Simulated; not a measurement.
**1 ML Cr on Au(111), hcp site, 2 substrate layers: parallel and opposed starts**

A self-consistent run ends on one state, which hangs on the start. Several orders of 1 ML Cr on Au(111), hcp site, 2 substrate layers are therefore started and their energies compared.

Program: an electronic-structure code. Level of theory: PBE; plane-wave spin-polarised DFT, collinear, PAW, relaxation of atoms; PAW set soft_1. Results are calculated unless marked as measured.

## (1) Starting point

The cell holds 3 atoms: 2 Au and 1 Cr. Cell: a = 2.878 Å, b = 2.878 Å, c = 18.502 Å, α = 90.0°, β = 90.0°, γ = 120.0°. pseudomorphic film on the measured substrate lattice, hard-sphere layer spacings, unrelaxed, 14 A of vacuum. Vacuum lies along c.

Structure file:

```cif
data_structure
_symmetry_space_group_name_H-M 'P 1'
_symmetry_Int_Tables_number 1
_cell_length_a 2.8779
_cell_length_b 2.8779
_cell_length_c 18.5020
_cell_angle_alpha 90.000
_cell_angle_beta 90.000
_cell_angle_gamma 120.000
_cell_volume 132.71
loop_
_atom_site_label
_atom_site_type_symbol
_atom_site_fract_x
_atom_site_fract_y
_atom_site_fract_z
_atom_site_occupancy
Au1 Au 0.00000 0.00000 0.37834 1
Au2 Au 0.66667 0.33333 0.50534 1
Cr3 Cr 0.00000 0.00000 0.62166 1
```

## (2) Coarse relaxation

The free atoms are relaxed at fixed cell.

input.yaml

```yaml
crystal:
  lattice:
    - [2.877925, 0.0, 0.0]
    - [-1.438962, 2.492356, 0.0]
    - [0.0, 0.0, 18.50201]
  atoms:
    - { symbol: Au, position: [0.0, 0.0, 0.378337] }
    - { symbol: Au, position: [0.666667, 0.333333, 0.505341] }
    - { symbol: Cr, position: [0.0, 0.0, 0.621663], spin: 2.5 }
magnetization:
  spin_polarized: true
kpoints:
  mp_grid: { grid: [10, 10, 1] }
hamiltonian:
  xc: pbe
  pseudopotentials: { kind: paw, paw: { folder: soft_1 } }
scf:
  occupations: { method: fermi_dirac, width: 0.05 }
  lower_state_search: "off"
relax:
  adjacent_minimum: "off"
  f_tol: 0.05
  max_steps: 40
```

Run with:

```sh
$ dft run input.yaml --threads 4 --pin off --max-ram 8192MiB --backend cpu --events-out ev --progress --plain --runs-dir out
```

Numbers of over 12 decimals in the logs are rounded to 6 here.

Output:

```text
Warning: the atoms were moved onto the symmetric positions of the space group found under crystal.symmetry.tolerance 1.0e-5 (fractional; no operation is sought that the atoms, as they stand in a round, miss by more than twice it, and no atom is moved by as much as it), and the run uses the moved positions. Before a round's move an operation carried an atom to 1.92e-6 Å from where it should land, the largest such dist [...]
Engine: dft, aarch64-unknown-linux-gnu
Pseudopotentials: kind: paw
Pseudopotential: Au, paw, valence charge 19, recommended cutoff 420 eV (normal), soft_1/Au.paw
Pseudopotential: Cr, paw, valence charge 14, recommended cutoff 420 eV (normal), soft_1/Cr.paw
Functional definition: PBE
  parameter kappa = 0.804
  parameter beta = 0.066725
  exchange = pbe_x(kappa = kappa, mu = beta*pi^2/3)
  correlation = pbe_c(beta = beta)
Crystal: 3 atoms, lattice volume = 132.711 Å³
Basis set: ecut = 420 eV, 2605 PW (Γ), exchange–correlation on 40×40×250 points (8 copies of the dense FFT grid, shifted against one another)
Bands: 33, of which v1, the nominal top of the filled ones, is band 26 counted from 1 (25 counted from 0)
Symmetry: 6 space group operations
Space group: P3m1 (ITA 156), of the structure as read, at distance tolerance 5.1e-5 Å
Magnetic group: BNS 156.49 (UNI 1279), of the structure as read, at distance tolerance 5.1e-5 Å
k-points: 14 of 100 (time reversal used)
Non-local potential: Au, projectors of the file, l = 0: 3, l = 1: 2, l = 2: 2, l = 3: 1
Non-local potential: Cr, projectors of the file, l = 0: 3, l = 1: 2, l = 2: 3, l = 3: 1
PAW form: soft (Blöchl's): semilocal exchange-correlation on the pseudo side does not see the compensation charge
PAW one-centre angular grid: Au, 590 points (default); XC on 64 Gauss nodes
PAW one-centre angular grid: Cr, 590 points (default); XC on 64 Gauss nodes
Initial density: superposition of atomic densities (neutral atoms: chi_scale 0, normalization atom)
Starting moments: Σ|m| = 2.5 μB on 1 of 3 sites
Initial wavefunctions: pseudopotential atomic-orbital guess
Functional: x = pbe(κ = 0.804, μ = 0.219515), c = pbe(β = 0.066725)
SCF iter   1: F=—  HF=-29679.215736 eV  |F-HF|=—  |Δ(HF+E_count)|=         —  Δρ=5.54e-2 (↑5.54e-2 ↓2.47e-2)  dr2=7.07e0  dr2_m=6.93e-1  M=2.191 μB ∫|m|=2.224 μB  β_m=0.30  ethr=3.10e-3  ⟨swp⟩=7.8  Hψ=4070  notcnv=0
preconditioner: auto → LDOS  [metal: Δε(μ)=0.016 eV  Ē_g=6.706 eV  σ=0.050 eV  W_gap=0.08  n_scr=12 (ndim 8)  ℏωp=17.1 eV  f_vac=0.564  D(μ)=4.94/eV (n_scr^D=32)]
spin=Collinear: LDOS preconditioning applied to the charge; magnetization (m = ρ↑ − ρ↓) channel mixes plain (no charge-response kernel on spin).
SCF iter   2: F=—  HF=-29677.953131 eV  |F-HF|=—  |Δ(HF+E_count)|=    1.26e0  Δρ=1.76e-2 (↑1.76e-2 ↓1.73e-2)  dr2=1.49e0  dr2_m=5.80e-2  M=2.786 μB ∫|m|=2.816 μB  β_m=1.00  ethr=3.10e-3  ⟨swp⟩=2.0  Hψ=1712  notcnv=0  defer=24
SCF iter   3: F=—  HF=-29677.786607 eV  |F-HF|=—  |Δ(HF+E_count)|=   1.67e-1  Δρ=1.30e-2 (↑1.18e-2 ↓1.30e-2)  dr2=1.71e-1  dr2_m=1.42e-1  M=3.145 μB ∫|m|=3.219 μB  β_m=1.00  ethr=2.86e-3  ⟨swp⟩=2.4  Hψ=1513  notcnv=0  defer=24
SCF iter   4: F=—  HF=-29677.856208 eV  |F-HF|=—  |Δ(HF+E_count)|=   6.96e-2  Δρ=5.51e-3 (↑5.51e-3 ↓5.34e-3)  dr2=1.65e-2  dr2_m=2.95e-2  M=3.337 μB ∫|m|=3.434 μB  β_m=1.00  ethr=3.28e-4  ⟨swp⟩=3.0  Hψ=1723  notcnv=0  defer=30
SCF iter   5: F=—  HF=-29677.908326 eV  |F-HF|=—  |Δ(HF+E_count)|=   5.21e-2  Δρ=6.28e-3 (↑6.28e-3 ↓3.71e-3)  dr2=1.52e-2  dr2_m=2.81e-2  M=3.539 μB ∫|m|=3.632 μB  β_m=0.30  ethr=3.18e-5  ⟨swp⟩=2.2  Hψ=1658  notcnv=0  defer=30
Mixer restart at iter 5: flushing history
spin-set hold released at iteration 5 (site moments contracting): the magnetisation degrees of freedom join the quasi-Newton model from the next iteration; the mixer history was flushed
SCF iter   6: F=—  HF=-29677.957165 eV  |F-HF|=—  |Δ(HF+E_count)|=   4.88e-2  Δρ=7.84e-3 (↑7.84e-3 ↓4.21e-3)  dr2=3.37e-2  dr2_m=4.23e-2  M=3.648 μB ∫|m|=3.734 μB  β_m=0.65  ethr=2.93e-5  ⟨swp⟩=1.8  Hψ=1012  notcnv=0  defer=30
SCF iter   7: F=—  HF=-29678.012148 eV  |F-HF|=—  |Δ(HF+E_count)|=   5.50e-2  Δρ=9.18e-3 (↑9.18e-3 ↓4.40e-3)  dr2=7.30e-2  dr2_m=5.43e-2  M=3.849 μB ∫|m|=3.927 μB  β_m=0.58  ethr=2.93e-5  ⟨swp⟩=2.0  Hψ=1724  notcnv=0  defer=30
SCF iter   8: F=—  HF=-29678.036289 eV  |F-HF|=—  |Δ(HF+E_count)|=   2.41e-2  Δρ=2.94e-3 (↑2.94e-3 ↓1.09e-3)  dr2=1.01e-2  dr2_m=3.66e-3  M=4.044 μB ∫|m|=4.129 μB  β_m=0.73  ethr=2.93e-5  ⟨swp⟩=2.1  Hψ=1661  notcnv=0  defer=30
SCF iter   9: F=—  HF=-29678.041052 eV  |F-HF|=—  |Δ(HF+E_count)|=   4.76e-3  Δρ=5.18e-3 (↑5.18e-3 ↓2.32e-3)  dr2=1.79e-2  dr2_m=1.67e-2  M=4.113 μB ∫|m|=4.200 μB  β_m=0.73  ethr=1.95e-5  ⟨swp⟩=2.0  Hψ=1884  notcnv=0  defer=32
SCF iter  10: F=—  HF=-29678.044282 eV  |F-HF|=—  |Δ(HF+E_count)|=   3.23e-3  Δρ=7.20e-4 (↑7.20e-4 ↓2.45e-4)  dr2=9.04e-4  dr2_m=1.82e-4  M=4.068 μB ∫|m|=4.157 μB  β_m=0.62  ethr=1.95e-5  ⟨swp⟩=2.0  Hψ=1762  notcnv=0  defer=33
SCF iter  11: F=—  HF=-29678.044179 eV  |F-HF|=—  |Δ(HF+E_count)|=   1.03e-4  Δρ=4.87e-4 (↑4.87e-4 ↓2.21e-4)  dr2=2.50e-4  dr2_m=1.42e-4  M=4.066 μB ∫|m|=4.155 μB  β_m=0.62  ethr=1.74e-6  ⟨swp⟩=2.0  Hψ=1314  notcnv=0  defer=33
SCF iter  12: F=-29678.044250 eV  HF=-29678.044261 eV  |F-HF|=1.07e-5  |Δ(HF+E_count)|=   8.24e-5  Δρ=9.71e-5 (↑9.71e-5 ↓4.80e-5)  dr2=2.01e-5  dr2_m=5.39e-6  M=4.072 μB ∫|m|=4.161 μB  ethr=1.20e-7  ⟨swp⟩=3.0  Hψ=3532  notcnv=0
SCF 1 converged in 12 iterations: F = -29678.044250 eV  dr2 = 2.01e-5
[...]
relax step   1: F+E_penalty+E_count = -29678.04425026 eV  Δ(F+E_penalty+E_count) = +0.000e0 eV  max|allowed force component| = 7.565e-1 eV/Å  Δτ_max = 0.0000 Å  (12 SCF iters, dr2 threshold 6.25e-5 eV, accepted)
[...]
relax step   2: F+E_penalty+E_count = -29678.13917234 eV  Δ(F+E_penalty+E_count) = -9.492e-2 eV  max|allowed force component| = 1.830e-1 eV/Å  Δτ_max = 0.1950 Å  (8 SCF iters, dr2 threshold 3.58e-5 eV, accepted)
[...]
relax step   3: F+E_penalty+E_count = -29678.14195019 eV  Δ(F+E_penalty+E_count) = -2.778e-3 eV  max|allowed force component| = 1.083e-2 eV/Å  Δτ_max = 0.0195 Å  (10 SCF iters, accepted)
SCF converged after 10 iterations
Magnetization: 4.1931 μB (28.0966 up, 23.9034 down)
Absolute magnetization: 4.2534 μB (∫|ρ↑−ρ↓|, with the PAW one-centre terms)
Spin contamination: 0.0848 ħ² per cell (⟨S²⟩ above its minimum at these occupations)
Per-site moments (μB) at R_I (Å): [(3.795163502640013e-5, 1.187144), (0.080409, 1.156239), (3.604567, 1.156239)]
Free energy (F): -29678.141950 eV
Harris-Foulkes:  -29678.141950 eV  (|F-HF|=3.67e-8)
Internal energy: -29678.129626 eV  (E = F + TS)
E sigma→0 (E₀):  -29678.135788 eV
Entropy (-TS):   -0.012324 eV (-4.108 meV/atom)
Fermi energy:    4.035546 eV
--- Per-component energies (eV) ---
  E_band       = -1382.583717
  E_kinetic    = 1453.339373
  E_local      = -47313.799961  (includes V_loc(G=0)·N_el)
  E_nonlocal   = 246.005754
  E_hartree    = 22984.301664
  E_xc         = -542.296795
  E_vxc        = -664.628306  (∫ρ·V_xc dr)
  E_paw        = -20688.148938  (= ΣΔE_a)
  E_vpaw       = -1072.089890  (= ΣTr[D̂ρ^β])
  E_aug_tail   = 0.004138  (compensation charges beyond the density's cutoff)
  E_ewald      = 14182.465139
  E_smearing   = -0.012324  (= −TS)
  E_closure    = -0.000000  (closes the sum)
  Σ components = -29678.141950   (vs F -29678.141950, Δ=0.00e0)
--- Forces (eV/Å), atoms counted from 1 ---
  atom   1  Au    -0.00000000    -0.00000000     0.00683837
  atom   2  Au     0.00000000     0.00000000    -0.01079821
  atom   3  Cr    -0.00000000    -0.00000000     0.00404079
  max |Σ_I F_I| component: 8.10e-5 eV/Å
--- Relaxed structure (3 steps of the walk, 3 accepted, 0 SCFs on fresh bases) ---
  F+E_penalty+E_count = -29678.14195019 eV   max|allowed force component| = 1.083e-2 eV/Å
  atoms:
    - { symbol: Au, position: [1.820489576251852e-17, 1.2335830229046802e-17, 0.368440] }
    - { symbol: Au, position: [0.666667, 0.333333, 0.507446] }
    - { symbol: Cr, position: [2.2413740449683973e-17, 1.2335830716532821e-17, 0.629456] }
```

Elapsed: 7.9 s, on 4 threads of Arm Neoverse V2, shared host; peak memory 0.43 GiB; 30 s of CPU time.

Step by step:

```tsv
step	energy less that of the first step (eV)	largest force component (eV/Å)
1	0.0000	0.7565
2	-0.0949	0.1830
3	-0.0977	0.0108
```

The run keeps the 6 symmetry operations that it works with, so distortions that break them were not tested.

The atoms that moved most (Å):

```tsv
atom	dx	dy	dz	length
Au1	0.000	0.000	-0.183	0.183
Cr3	0.000	0.000	0.144	0.144
Au2	0.000	0.000	0.039	0.039
```

The relaxed structure:

```xyz
3
Lattice="2.8779 0.0000 0.0000 -1.4390 2.4924 0.0000 0.0000 0.0000 18.5020" Properties=species:S:1:pos:R:3
Au    0.0000    0.0000    6.8169
Au    1.4390    0.8308    9.3888
Cr    0.0000    0.0000   11.6462
```

The relaxation ends 33 meV an atom lower, with a largest force component of 0.011 eV/Å.

## (3) Relaxation

Starting from the last geometry, the atoms are relaxed further.

input.yaml, the sections that differ from step 2:

```yaml
crystal:
  lattice:
    - [2.87792491, -2.9e-07, 0.0]
    - [-1.4389622, 2.49235622, 0.0]
    - [0.0, 0.0, 18.50201]
  atoms:
    - { symbol: Au, position: [0.0, 0.0, 0.36843959] }
    - { symbol: Au, position: [0.66666667, 0.33333333, 0.50744555] }
    - { symbol: Cr, position: [0.0, 0.0, 0.62945586], spin: 2.5 }
kpoints:
  mp_grid: { grid: [16, 16, 1] }
relax:
  adjacent_minimum: "off"
  f_tol: 0.01
  max_steps: 60
# magnetization, hamiltonian, scf: as in step 2
```

Output:

```text
[...]
Crystal: 3 atoms, lattice volume = 132.711 Å³
Basis set: ecut = 420 eV, 2605 PW (Γ), exchange–correlation on 40×40×250 points (8 copies of the dense FFT grid, shifted against one another)
Bands: 33, of which v1, the nominal top of the filled ones, is band 26 counted from 1 (25 counted from 0)
Symmetry: 6 space group operations
[...]
k-points: 30 of 256 (time reversal used)
[...]
Starting moments: Σ|m| = 2.5 μB on 1 of 3 sites
[...]
SCF iter   1: F=—  HF=-29679.239716 eV  |F-HF|=—  |Δ(HF+E_count)|=         —  Δρ=5.57e-2 (↑5.57e-2 ↓2.48e-2)  dr2=7.53e0  dr2_m=6.15e-1  M=2.271 μB ∫|m|=2.311 μB  β_m=0.30  ethr=3.10e-3  ⟨swp⟩=7.8  Hψ=8738  notcnv=0
[...]
SCF iter  15: F=-29678.121586 eV  HF=-29678.121586 eV  |F-HF|=1.30e-7  |Δ(HF+E_count)|=   2.10e-8  Δρ=6.67e-6 (↑6.67e-6 ↓5.29e-6)  dr2=4.05e-8  dr2_m=3.38e-8  M=4.133 μB ∫|m|=4.196 μB  ethr=4.81e-9  ⟨swp⟩=4.3  Hψ=6221  notcnv=0
SCF 1 converged in 15 iterations: F = -29678.121586 eV  dr2 = 4.05e-8
[...]
relax step   1: F+E_penalty+E_count = -29678.12158574 eV  Δ(F+E_penalty+E_count) = +0.000e0 eV  max|allowed force component| = 4.760e-2 eV/Å  Δτ_max = 0.0000 Å  (15 SCF iters, dr2 threshold 2.50e-6 eV, accepted)
[...]
relax step   2: F+E_penalty+E_count = -29678.12143057 eV  Δ(F+E_penalty+E_count) = +1.552e-4 eV  max|allowed force component| = 5.492e-2 eV/Å  Δτ_max = 0.0288 Å  (7 SCF iters, dr2 threshold 1.42e-7 eV, rejected (line search))
[...]
relax step   4: F+E_penalty+E_count = -29678.12142699 eV  Δ(F+E_penalty+E_count) = +1.588e-4 eV  max|allowed force component| = 5.509e-2 eV/Å  Δτ_max = 0.0288 Å  (7 SCF iters, dr2 threshold 1.41e-7 eV, rejected (line search))
[...]
relax step   5: F+E_penalty+E_count = -29678.12205653 eV  Δ(F+E_penalty+E_count) = -4.708e-4 eV  max|allowed force component| = 1.619e-3 eV/Å  Δτ_max = 0.0133 Å  (7 SCF iters, accepted)
SCF converged after 7 iterations
Magnetization: 4.1359 μB (28.0679 up, 23.9321 down)
Absolute magnetization: 4.2017 μB (∫|ρ↑−ρ↓|, with the PAW one-centre terms)
[...]
Per-site moments (μB) at R_I (Å): [(-0.00431233, 1.187144), (0.089093, 1.156872), (3.562807, 1.156872)]
Free energy (F): -29678.122057 eV
[...]
Internal energy: -29678.104751 eV  (E = F + TS)
E sigma→0 (E₀):  -29678.113404 eV
Entropy (-TS):   -0.017305 eV (-5.768 meV/atom)
Fermi energy:    3.994898 eV
[...]
--- Forces (eV/Å), atoms counted from 1 ---
  atom   1  Au     0.00000000    -0.00000000     0.00009733
  atom   2  Au     0.00000000     0.00000000     0.00152695
  atom   3  Cr    -0.00000000    -0.00000000    -0.00161710
  max |Σ_I F_I| component: 7.18e-6 eV/Å
--- Relaxed structure (5 steps of the walk, 3 accepted, 0 SCFs on fresh bases) ---
  F+E_penalty+E_count = -29678.12205653 eV   max|allowed force component| = 1.619e-3 eV/Å
  atoms:
    - { symbol: Au, position: [2.0487583326652863e-17, -6.177755052433341e-17, 0.369157] }
    - { symbol: Au, position: [0.666667, 0.333333, 0.507036] }
    - { symbol: Cr, position: [2.0590560048654374e-17, -6.163688165660144e-17, 0.629149] }
```

Run time: 23 s. Hardware: 4 threads; peak memory 0.52 GiB.

The steps of the relaxation:

```tsv
step	energy less that of the first step (eV)	largest force component (eV/Å)
1	0.0000	0.0476
2	0.0002	0.0549
3	0.0000	0.0476
4	0.0002	0.0551
5	-0.0005	0.0016
```

Relaxation steps 2, 4 were tried and not accepted.

Forces are held to the 6 operations that the run works with; a distortion that breaks them can't arise in this run.

The atoms that moved most (Å):

```tsv
atom	dx	dy	dz	length
Au1	0.000	0.000	0.013	0.013
Au2	0.000	0.000	-0.008	0.008
Cr3	0.000	0.000	-0.006	0.006
```

Final coordinates:

```xyz
3
Lattice="2.8779 0.0000 0.0000 -1.4390 2.4924 0.0000 0.0000 0.0000 18.5020" Properties=species:S:1:pos:R:3
Au    0.0000    0.0000    6.8301
Au    1.4390    0.8308    9.3812
Cr    0.0000    0.0000   11.6405
```

(Part 1 of 2 ends here.)

[Logs and program files are shortened in this print: banners, set-up blocks, solver, clock and traceback lines can be left out without a mark of their own.]

[Logs are printed without paths, hosts, clocks, repeated set-up lines and the standing remarks that a program may print on its own settings, such as how far it seeks lower states.]

[Hosts, paths, dates, database ids (printed as entryN), source tags and the programs' standing remarks are cut or masked in the printed files.]

[Where a cell is said to come from a database of computed structures, the database is the Materials Project.]
